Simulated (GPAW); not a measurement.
Computed results, one entry a study.

```xyz
3
Lattice="3.609 0.000 0.000 -1.804 3.125 0.000 0.000 0.000 14.200" Properties=species:S:1:pos:R:3 subject="SnS2 (2H monolayer): one start, several treatments of the self-energy" method="DFT, PBE, plane waves, PAW (and 3 further levels or steps)" program="GPAW 26.7.0" settings_of_one_run="cutoff 450 eV, GPAW PAW setups 1.2.1 data release, 9×9×1 k-mesh, nbands 270" cost="4 runs, 12 min in all on 4 MPI ranks of Arm Neoverse V1, shared host (the runs of this entry)" notes="The structure was relaxed with PBE. Limits: no spin-orbit coupling. Bands and cutoff are finite, so the gap is not at the basis limit. The miss can reach some tenths of an eV and take either sign; the mesh is an error of its own." one_shot_hse06="1.566 eV" g0w0_extrapolated_in_the_cutoff="2.357 eV" one_shot_hartree_fock="6.510 eV" known_limits="not at the basis limit; no spin-orbit coupling"
Sn    0.000    2.083    7.100
S     1.804    1.042    8.714
S     1.804    1.042    5.486
```

[Paths, hosts, dates, memory and timing lines, banners, echoed tables and standing remarks are left out of the program output.]

[Logs are printed without paths, hosts, clocks, repeated set-up lines and the standing remarks that a program may print on its own settings, such as how far it seeks lower states.]

[Runs of the session that timed out or met a known fault of the program may be left out.]

[Hosts, paths, dates, database ids (printed as entryN), source tags and the programs' standing remarks are cut or masked in the printed files.]
